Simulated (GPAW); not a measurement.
# Core-hole calculation of the N K edge in wurtzite (GaN)₁₋ₓ(AlN)ₓ at x = 0, part 2 of 3

Aim: the N K edge in wurtzite (GaN)₁₋ₓ(AlN)ₓ at x = 0, one member of a composition series.

GPAW 26.7.0; X-ray absorption from dipole matrix elements to empty bands, plane-wave PAW revPBE.

So far. Step 3 (The field without a hole): The mesh shows a gap of 1.92 eV. The excited electron is kept all the same, so that all members of the series, with or without a gap, are treated alike.

**5. Spectrum with XCH, N atom 2**

The holes are 5.2 Å apart. In GPAW the data set carries the hole's charge, so charge=0 means a charged cell and charge=-1 a neutral one. The excited electron is kept in the cell, where it fills the lowest empty states and screens the hole. After the field has converged, empty bands are computed with the density fixed and the dipole matrix elements are summed.

The absorber has 4 Ga at 1.95 Å (tetrahedral).

File xas.py:

```python
import numpy as np
from ase import Atoms
from ase.parallel import parprint, paropen
from gpaw import GPAW, PW, FermiDirac, Mixer, MixerDif, setup_paths
from gpaw.test import gen
setup_paths.insert(0, '.')
gen('N', name='fch1s', xcname='revPBE', corehole=(1, 0, 1), write_xml=True)
from gpaw.mpi import world
world.barrier()

atoms = Atoms('GaNGaNGaNGaNGaNGaNGaNGaN',
    cell=[[6.378, 0, 0],
     [0, 5.52351, 0],
     [0, 0, 5.185]],
    scaled_positions=[[0, 0.9999953, 0.0004583],
     [0, 0.3332959, 0.1232648],
     [0, 0.3333378, 0.5004393],
     [0, 0.0000372, 0.6236636],
     [0.2500026, 0.5000023, 0.0004527],
     [0.2500383, 0.8332972, 0.1232623],
     [0.2500027, 0.8333307, 0.5004339],
     [0.2500387, 0.5000358, 0.6236602],
     [0.5, 0.0000096, 0.0004475],
     [0.5, 0.3332986, 0.123263],
     [0.5, 0.3333233, 0.5004288],
     [0.5, 0.0000345, 0.6236607],
     [0.7499974, 0.5000023, 0.0004527],
     [0.7499617, 0.8332972, 0.1232623],
     [0.7499973, 0.8333307, 0.5004339],
     [0.7499613, 0.5000358, 0.6236602]],
    pbc=True)
atoms.calc = calc = GPAW(legacy_gpaw=True, mode=PW(500, force_complex_dtype=True), xc='revPBE', setups={1: 'fch1s'},
    kpts={'size': (3, 3, 3), 'gamma': True}, occupations=FermiDirac(0.04),
    charge=-1, mixer=Mixer(0.1, 5, 50), maxiter=150,
    convergence={'density': 0.0001, 'eigenstates': 1e-6}, txt='scf.txt')
energy = atoms.get_potential_energy() + calc.get_reference_energy()
ef = calc.get_fermi_level()
out = dict(energy=energy, fermi=ef, forces=atoms.get_forces().tolist())
parprint(f'all-electron energy {energy:.4f} eV, Fermi level {ef:.4f} eV')
ev = np.array([[calc.get_eigenvalues(k, s) for k in range(len(calc.get_ibz_k_points()))] for s in range(calc.get_number_of_spins())])
out['homo'], out['lumo'], out['counts'] = ev[ev < ef].max(), ev[ev > ef].min(), sorted(set((ev < ef).sum((0, 2)).tolist()))
out['filled'] = (ev[:, 0] < ef).sum(1).tolist()

from ase.units import Ha
from gpaw.xas import dipole_matrix_elements
nb = int(calc.get_number_of_electrons() / 2) + 95
top, nb = nb, nb + 8 + nb // 12
nscf = calc.fixed_density(kpts={'size': (4, 4, 5), 'gamma': True}, nbands=nb,
    convergence={'bands': top, 'eigenstates': 5e-3}, maxiter=60, txt='nscf.txt')
cell = atoms.cell.array
ops = [cell.T @ U.T @ np.linalg.inv(cell.T) for U in nscf.wfs.kd.symmetry.op_scc]
filled = [32]  # bands filled in the ground state, by spin
E = np.arange(-6, 30, 0.1)
fwhm = np.interp(E, [4, 25], [0.9, 3.5])
Y, X, zero, highest = 0, 0, 1e9, 1e9
for spin in range(nscf.get_number_of_spins()):
    wfs = nscf.wfs
    mine = wfs.bd.get_slice()  # this rank's bands
    A = dipole_matrix_elements(wfs.setups[1])
    eps = np.zeros((wfs.kd.nibzkpts, nb))
    d = np.zeros((3, A.shape[1], wfs.kd.nibzkpts, nb), complex)
    for kpt in wfs.kpt_u:
        if kpt.s == spin and 1 in kpt.P_ani:
            eps[kpt.k, mine] = kpt.eps_n * Ha
            d[:, :, kpt.k, mine] = (kpt.weight * wfs.nspins / 2) ** 0.5 * np.inner(A, kpt.P_ani[1])
    world.sum(eps)
    world.sum(d)
    T = np.einsum('amkn,bmkn->abkn', d, d.conj()).real
    T = sum(np.einsum('ai,ijkn,bj->abkn', R, T, R) for R in ops) / len(ops)
    empty = np.ones_like(eps, bool) & (np.arange(nb) >= filled[spin])
    zero, highest = min(zero, eps[empty].min()), min(highest, eps[:, top - 1].min())
    lines = [(eps, T, empty)] if spin == 0 else lines + [(eps, T, empty)]
for eps, T, empty in lines:
    f = np.einsum('aakn->akn', T).reshape(3, -1)
    x = eps.ravel() - zero
    w = np.interp(x, E, fwhm) / 2.35482
    g = np.exp(-0.5 * ((E[:, None] - x) / w) ** 2) / (w * (2 * np.pi) ** 0.5)
    Y = Y + (f * empty.ravel()) @ g.T
    X = X + (f * ~empty.ravel()) @ g.T
out.update(E=E.round(2).tolist(), xas=Y.tolist(), xes=X.tolist(), zero=zero, valid=highest - zero, nk=len(eps), nb=nb)
for i in range(0, len(E), 10):
    parprint(f'{E[i]:7.2f}', *(f'{v:10.3e}' for v in Y[:, i]))
import json
with paropen('out.json', 'w') as f:
    json.dump(out, f)
```

Launch:

```sh
OMP_NUM_THREADS=1 mpirun -n 4 gpaw python xas.py
```

Numbers of over 12 decimals in the logs are rounded to 6 here.

The log of the run:

```text
Input parameters:
  charge: -1
  convergence: {density: 0.0001,
                eigenstates: 1e-06}
  kpts: {gamma: True,
         size: (3, 3, 3)}
  maxiter: 150
  mixer: {backend: pulay,
          beta: 0.1,
          method: separate,
          nmaxold: 5,
          weight: 50}
  mode: {ecut: 500.0,
         force_complex_dtype: True,
         name: pw}
  occupations: {fixmagmom: False,
                name: fermi-dirac,
                width: 0.04}
  setups: {1: fch1s}
  xc: revPBE

Initialize ...

[... PAW data sets ...]

Reference energy: -434556.443149  # eV

Spin-paired calculation

[... convergence settings ...]
Symmetries present (total): 2
  [... symmetry matrices ...]

27 k-points: 3 x 3 x 3 Monkhorst-Pack grid
10 k-points in the irreducible part of the Brillouin zone
       k-points in crystal coordinates                weights
   0:     0.00000000    0.00000000    0.00000000          1/27
   1:     0.00000000    0.00000000    0.33333333          2/27
   2:     0.00000000    0.33333333   -0.33333333          2/27
   3:     0.00000000    0.33333333    0.00000000          2/27
   4:     0.00000000    0.33333333    0.33333333          2/27
   5:     0.33333333    0.00000000    0.00000000          2/27
   6:     0.33333333    0.00000000    0.33333333          4/27
   7:     0.33333333    0.33333333   -0.33333333          4/27
   8:     0.33333333    0.33333333    0.00000000          4/27
   9:     0.33333333    0.33333333    0.33333333          4/27

Wave functions: Plane wave expansion
  Cutoff energy: 500.000 eV
  Number of coefficients (min, max): 4608, 4664
  Pulay-stress correction: 0.000000 eV/Ang^3 (de/decut=0.000000)
  Using FFTW library
  Wavefunction extrapolation:
    Improved wavefunction reuse through dual PAW basis

Occupation numbers: Fermi-Dirac:
  width: 0.0400  # eV

Eigensolver
   Davidson(niter=2)

Densities:
  Coarse grid: 35*30*27 grid
  Fine grid: 70*60*54 grid
  Total Charge: 0.000000

Density mixing:
  Method: separate
  Backend: pulay
  Linear mixing parameter: 0.1
  old densities: 5
  Width of damping distribution: 1.1
  Damping of long wavelength oscillations: 50

[... Hamiltonian set-up ...]
Number of atoms: 16
Number of atomic orbitals: 64
Number of bands in calculation: 43
Number of valence electrons: 65
Bands to converge: occupied

... initialized

Initializing position-dependent things.

Density initialized from atomic densities
Creating initial wave functions:
  43 bands from LCAO basis set

Positions:
   0 Ga     0.000000    5.523484    0.002376    ( 0.0000,  0.0000,  0.0000)
   1 N      0.000000    1.840963    0.639128    ( 0.0000,  0.0000,  0.0000)
   2 Ga     0.000000    1.841195    2.594778    ( 0.0000,  0.0000,  0.0000)
   3 N      0.000000    0.000205    3.233696    ( 0.0000,  0.0000,  0.0000)
   4 Ga     1.594517    2.761768    0.002347    ( 0.0000,  0.0000,  0.0000)
   5 N      1.594744    4.602725    0.639115    ( 0.0000,  0.0000,  0.0000)
   6 Ga     1.594517    4.602910    2.594750    ( 0.0000,  0.0000,  0.0000)
[...]
13 N      4.783256    4.602725    0.639115    ( 0.0000,  0.0000,  0.0000)
  14 Ga     4.783483    4.602910    2.594750    ( 0.0000,  0.0000,  0.0000)
  15 N      4.783253    2.761953    3.233678    ( 0.0000,  0.0000,  0.0000)

Unit cell:
           periodic     x           y           z      points  spacing
  1. axis:    yes    6.378000    0.000000    0.000000    35     0.1822
  2. axis:    yes    0.000000    5.523510    0.000000    30     0.1841
  3. axis:    yes    0.000000    0.000000    5.185000    27     0.1920

  Lengths:   6.378000   5.523510   5.185000
  Angles:   90.000000  90.000000  90.000000

Effective grid spacing dv^(1/3) = 0.1861

iter:   1  -118.206847
iter:   2  -109.761358   -1.04  -0.60
iter:   3  -100.175176   -0.22  -0.69
iter:   4  -100.097734   -1.73  -1.11
iter:   5  -100.485772   -1.54  -1.17
iter:   6  -100.270810   -1.17  -1.52
iter:   7   -99.994696   -1.67  -1.59
iter:   8   -99.981874   -3.18  -2.27
iter:   9   -99.984017c  -3.33  -2.50
iter:  10   -99.979784c  -3.61  -2.39
iter:  11   -99.980310c  -3.76  -2.89
iter:  12   -99.979612c  -4.39  -2.90
iter:  13   -99.979615c  -5.40  -3.34
iter:  14   -99.979605c  -5.85  -3.36
iter:  15   -99.979604c  -6.19c -3.54
iter:  16   -99.979598c  -6.35c -3.62
iter:  17   -99.979597c  -7.11c -3.82
iter:  18   -99.979596c  -6.81c -4.04c

Converged after 18 iterations.

Dipole moment: (-0.000000, 4.570336, -5.997910) |e|*Ang

Energy contributions relative to reference atoms: (reference = -434556.443149)

Kinetic:       +269.821992
Potential:     -234.206593
External:        +0.000000
XC:            -135.502085
Entropy (-ST):   -0.017220
Local:           -0.084301
SIC:             +0.000000
--------------------------
Free energy:    -99.988206
Extrapolated:   -99.979596

Showing only first 2 kpts
 Kpt  Band  Eigenvalues  Occupancy
  0    30      6.46015    2.00000
  0    31      6.50332    2.00000
  0    32      8.15153    2.00000
  0    33     10.71111    0.00040

  1    30      6.25098    2.00000
  1    31      6.27063    2.00000
  1    32      9.77727    2.00000
[...]
Fermi level: 10.37006

No gap
No difference between direct/indirect transitions

Forces in eV/Ang:
  0 Ga    0.00000   -1.19986   -0.39775
  1 N     0.00000   -0.07448    0.06797
  2 Ga    0.00000    0.00265    1.15905
  3 N     0.00000    0.30991   -0.06763
  4 Ga    1.08001    0.57781   -0.40955
  5 N    -0.27081    0.03544    0.03220
  6 Ga    0.18056    0.08271    0.05644
[...]
13 N     0.27081    0.03544    0.03220
 14 Ga   -0.18056    0.08271    0.05644
 15 N     0.25254   -0.09918   -0.05500
Scalar-relativistic atomic revPBE calculation for N (Nitrogen, Z=7)
Core hole in 1s state (1s occupation: 1.0)
300 radial gridpoints.
|------------------------------------------------|
|------------------------------------------------|
[... the atom generator's iteration count ...]

Energy contributions:
-------------------------
Kinetic:      +38.936128
XC:            -4.786896
Potential:    -73.200244
-------------------------
Total:        -39.051011

state      eigenvalue         ekin         rmax
-----------------------------------------------
1s^1.0 :   -16.795651    23.734607        0.144
2s^2.0 :    -1.346526     3.193993        0.909
2p^3.0 :    -0.919464     2.937845        0.789
-----------------------------------------------
(units: Bohr and Hartree)

Generating PAW setup
Kinetic energy of the core from tauc = 23.749741
Cutoffs:
rc(s)=1.140
rc(p)=1.000
rc(d)=1.090
rc(vbar)=1.120
rc(comp)=1.090
rc(nct)=1.140

Kinetic energy of the core states: 23.734607
Charge: 1.0
Core electrons: 1.0
Valence electrons: 5.0
Pseudo-core charge: 0.003676
Shape function alpha=8.417
Pseudo-electron charge 4.919007
state    eigenvalue         norm
--------------------------------
2s(2) :    -1.346526     1.101578
*s    :    -0.346526
2p(3) :    -0.919464     0.904058
*p    :     0.080536
*d    :     0.000000
--------------------------------

Diagonalizing with gridspacing h=0.050

state   all-electron     PAW
-------------------------------
2s:      -1.346526    -1.348014
2p:      -0.919464    -0.923525
*d:                   -0.068331
*f:                   -0.014296
-------------------------------
all-electron energy -434656.4227 eV, Fermi level 10.3701 eV
[...]
27.00  9.077e-05  9.107e-05  8.528e-05
  28.00  9.375e-05  9.289e-05  7.151e-05
  29.00  8.474e-05  8.396e-05  5.339e-05
```

Elapsed: 93 s, on 4 MPI ranks of Arm Neoverse V2, shared host; peak memory 0.41 GiB; 6.2 min of CPU time.

The N K spectrum, N atom 2, excited-electron core hole (neutral cell) (energy from the bottom of the conduction band, which holds the excited electron; intensity scaled to a mean of 1 over the first 20 eV; polarised curves are means over the symmetry-equivalent atoms):

```tsv
E (eV)	isotropic	ε ⊥ c	ε ∥ c
-2.0	0.00	0.00	0.00
-1.5	0.00	0.00	0.00
-1.0	0.00	0.00	0.00
-0.5	0.00	0.00	0.00
0.0	0.00	0.00	0.00
0.5	0.02	0.02	0.02
1.0	0.08	0.09	0.06
1.5	0.16	0.18	0.13
2.0	0.33	0.36	0.27
2.5	0.84	0.86	0.81
3.0	1.66	1.56	1.87
3.5	2.14	1.92	2.57
4.0	2.33	2.18	2.63
4.5	2.42	2.43	2.38
5.0	2.86	3.09	2.41
5.5	3.18	3.53	2.48
6.0	2.69	2.91	2.24
6.5	2.05	2.08	2.00
7.0	1.50	1.36	1.78
7.5	1.34	1.07	1.88
8.0	1.35	1.07	1.91
8.5	1.12	0.95	1.46
9.0	0.84	0.81	0.92
9.5	0.75	0.82	0.61
10.0	0.78	0.93	0.48
10.5	0.83	1.03	0.43
11.0	0.85	1.06	0.43
11.5	0.83	1.00	0.48
12.0	0.74	0.84	0.55
12.5	0.63	0.64	0.61
13.0	0.52	0.47	0.63
13.5	0.43	0.34	0.61
14.0	0.37	0.28	0.55
14.5	0.34	0.26	0.50
15.0	0.35	0.29	0.47
15.5	0.39	0.34	0.48
16.0	0.44	0.40	0.51
16.5	0.48	0.44	0.55
17.0	0.51	0.47	0.60
17.5	0.55	0.49	0.65
18.0	0.60	0.54	0.71
18.5	0.66	0.62	0.75
19.0	0.73	0.71	0.78
19.5	0.79	0.80	0.78
20.0	0.84	0.88	0.78
20.5	0.90	0.95	0.79
21.0	0.96	1.02	0.83
21.5	1.01	1.08	0.88
22.0	1.04	1.09	0.94
22.5	1.03	1.06	0.97
23.0	0.98	0.98	0.97
23.5	0.90	0.88	0.94
24.0	0.82	0.78	0.90
24.5	0.75	0.70	0.85
25.0	0.71	0.66	0.81
```

Main maxima below 24 eV (height): 5.4 eV (3.19), 11.0 eV (0.85) and 22.1 eV (1.04). A K edge sees empty p states on the absorber.

The total-energy difference is 406.92 eV. One term is added: -7.82 eV, since the hole is spin-paired here and a spin-polarised one costs that much less in the free atom (computed apart). The photon energy is then 399.10 eV. The functional leaves an error of a few eV in such absolute values.

**6. Reference energy of the cell**

The absorbing element, whose data set is made anew, changes for the next run, so it gets a reference energy of its own.

File scf.py:

```python
import numpy as np
from ase import Atoms
from ase.parallel import parprint, paropen
from gpaw import GPAW, PW, FermiDirac, Mixer, MixerDif, setup_paths
from gpaw.test import gen
setup_paths.insert(0, '.')
gen('Ga', name='nch1s', xcname='revPBE', corehole=(1, 0, 0), write_xml=True)
from gpaw.mpi import world
world.barrier()

atoms = Atoms('GaNGaNGaNGaNGaNGaNGaNGaN',
    cell=[[6.378, 0, 0],
     [0, 5.52351, 0],
     [0, 0, 5.185]],
    scaled_positions=[[0, 0.9999953, 0.0004583],
     [0, 0.3332959, 0.1232648],
     [0, 0.3333378, 0.5004393],
     [0, 0.0000372, 0.6236636],
     [0.2500026, 0.5000023, 0.0004527],
     [0.2500383, 0.8332972, 0.1232623],
     [0.2500027, 0.8333307, 0.5004339],
     [0.2500387, 0.5000358, 0.6236602],
     [0.5, 0.0000096, 0.0004475],
     [0.5, 0.3332986, 0.123263],
     [0.5, 0.3333233, 0.5004288],
     [0.5, 0.0000345, 0.6236607],
     [0.7499974, 0.5000023, 0.0004527],
     [0.7499617, 0.8332972, 0.1232623],
     [0.7499973, 0.8333307, 0.5004339],
     [0.7499613, 0.5000358, 0.6236602]],
    pbc=True)
atoms.calc = calc = GPAW(legacy_gpaw=True, mode=PW(500, force_complex_dtype=True), xc='revPBE', setups={0: 'nch1s'},
    kpts={'size': (3, 3, 3), 'gamma': True}, occupations=FermiDirac(0.02),
    charge=0, mixer=Mixer(0.1, 5, 50), maxiter=150,
    convergence={'density': 0.0001, 'eigenstates': 1e-6}, txt='scf.txt')
energy = atoms.get_potential_energy() + calc.get_reference_energy()
ef = calc.get_fermi_level()
out = dict(energy=energy, fermi=ef, forces=atoms.get_forces().tolist())
parprint(f'all-electron energy {energy:.4f} eV, Fermi level {ef:.4f} eV')
ev = np.array([[calc.get_eigenvalues(k, s) for k in range(len(calc.get_ibz_k_points()))] for s in range(calc.get_number_of_spins())])
out['homo'], out['lumo'], out['counts'] = ev[ev < ef].max(), ev[ev > ef].min(), sorted(set((ev < ef).sum((0, 2)).tolist()))
out['filled'] = (ev[:, 0] < ef).sum(1).tolist()
import json
with paropen('out.json', 'w') as f:
    json.dump(out, f)
```

Launch:

```sh
OMP_NUM_THREADS=1 mpirun -n 4 gpaw python scf.py
```

The log of the run:

```text
Input parameters:
  convergence: {density: 0.0001,
                eigenstates: 1e-06}
  kpts: {gamma: True,
         size: (3, 3, 3)}
  maxiter: 150
  mixer: {backend: pulay,
          beta: 0.1,
          method: separate,
          nmaxold: 5,
          weight: 50}
  mode: {ecut: 500.0,
         force_complex_dtype: True,
         name: pw}
  occupations: {fixmagmom: False,
                name: fermi-dirac,
[...]
4s(2) :    -0.326311     1.132991
*s    :     0.673689
4p(1) :    -0.092959     1.011308
*p    :     0.907041
*d    :     0.000000
--------------------------------

Diagonalizing with gridspacing h=0.050

state   all-electron     PAW
-------------------------------
4s:      -0.326311    -0.326463
4p:      -0.092959    -0.093044
*d:                    0.026030
*f:                    0.060048
-------------------------------
all-electron energy -435063.3434 eV, Fermi level 7.6325 eV
[key lines of the parts left out:]
Converged after 15 iterations.
Dipole moment: (-0.000000, 4.658405, -5.938511) |e|*Ang
Free energy:    -86.350846
Fermi level: 7.63250
```

Wall time 16 s (4 MPI ranks); peak memory 0.23 GiB; 63 s of CPU time.

Reference energy: -435063.343 eV with the cores included.

[end of part 2 of 3]

[Banner, clock and machine lines of the logs are left out without a mark of their own.]

[Logs are printed without paths, hosts, clocks, repeated set-up lines and the standing remarks that a program may print on its own settings, such as how far it seeks lower states.]

[Hosts, paths, dates, database ids (printed as entryN), source tags and the programs' standing remarks are cut or masked in the printed files.]

[Lists of maxima count a maximum above −3 eV only where it reaches 4 % of the highest in the window and stands out from its surroundings by 2 % of it (1.5 % where it reaches 55 %); shoulders and weaker maxima are passed over, and of the rest the first, up to two pre-edge ones and the few strongest are named.]
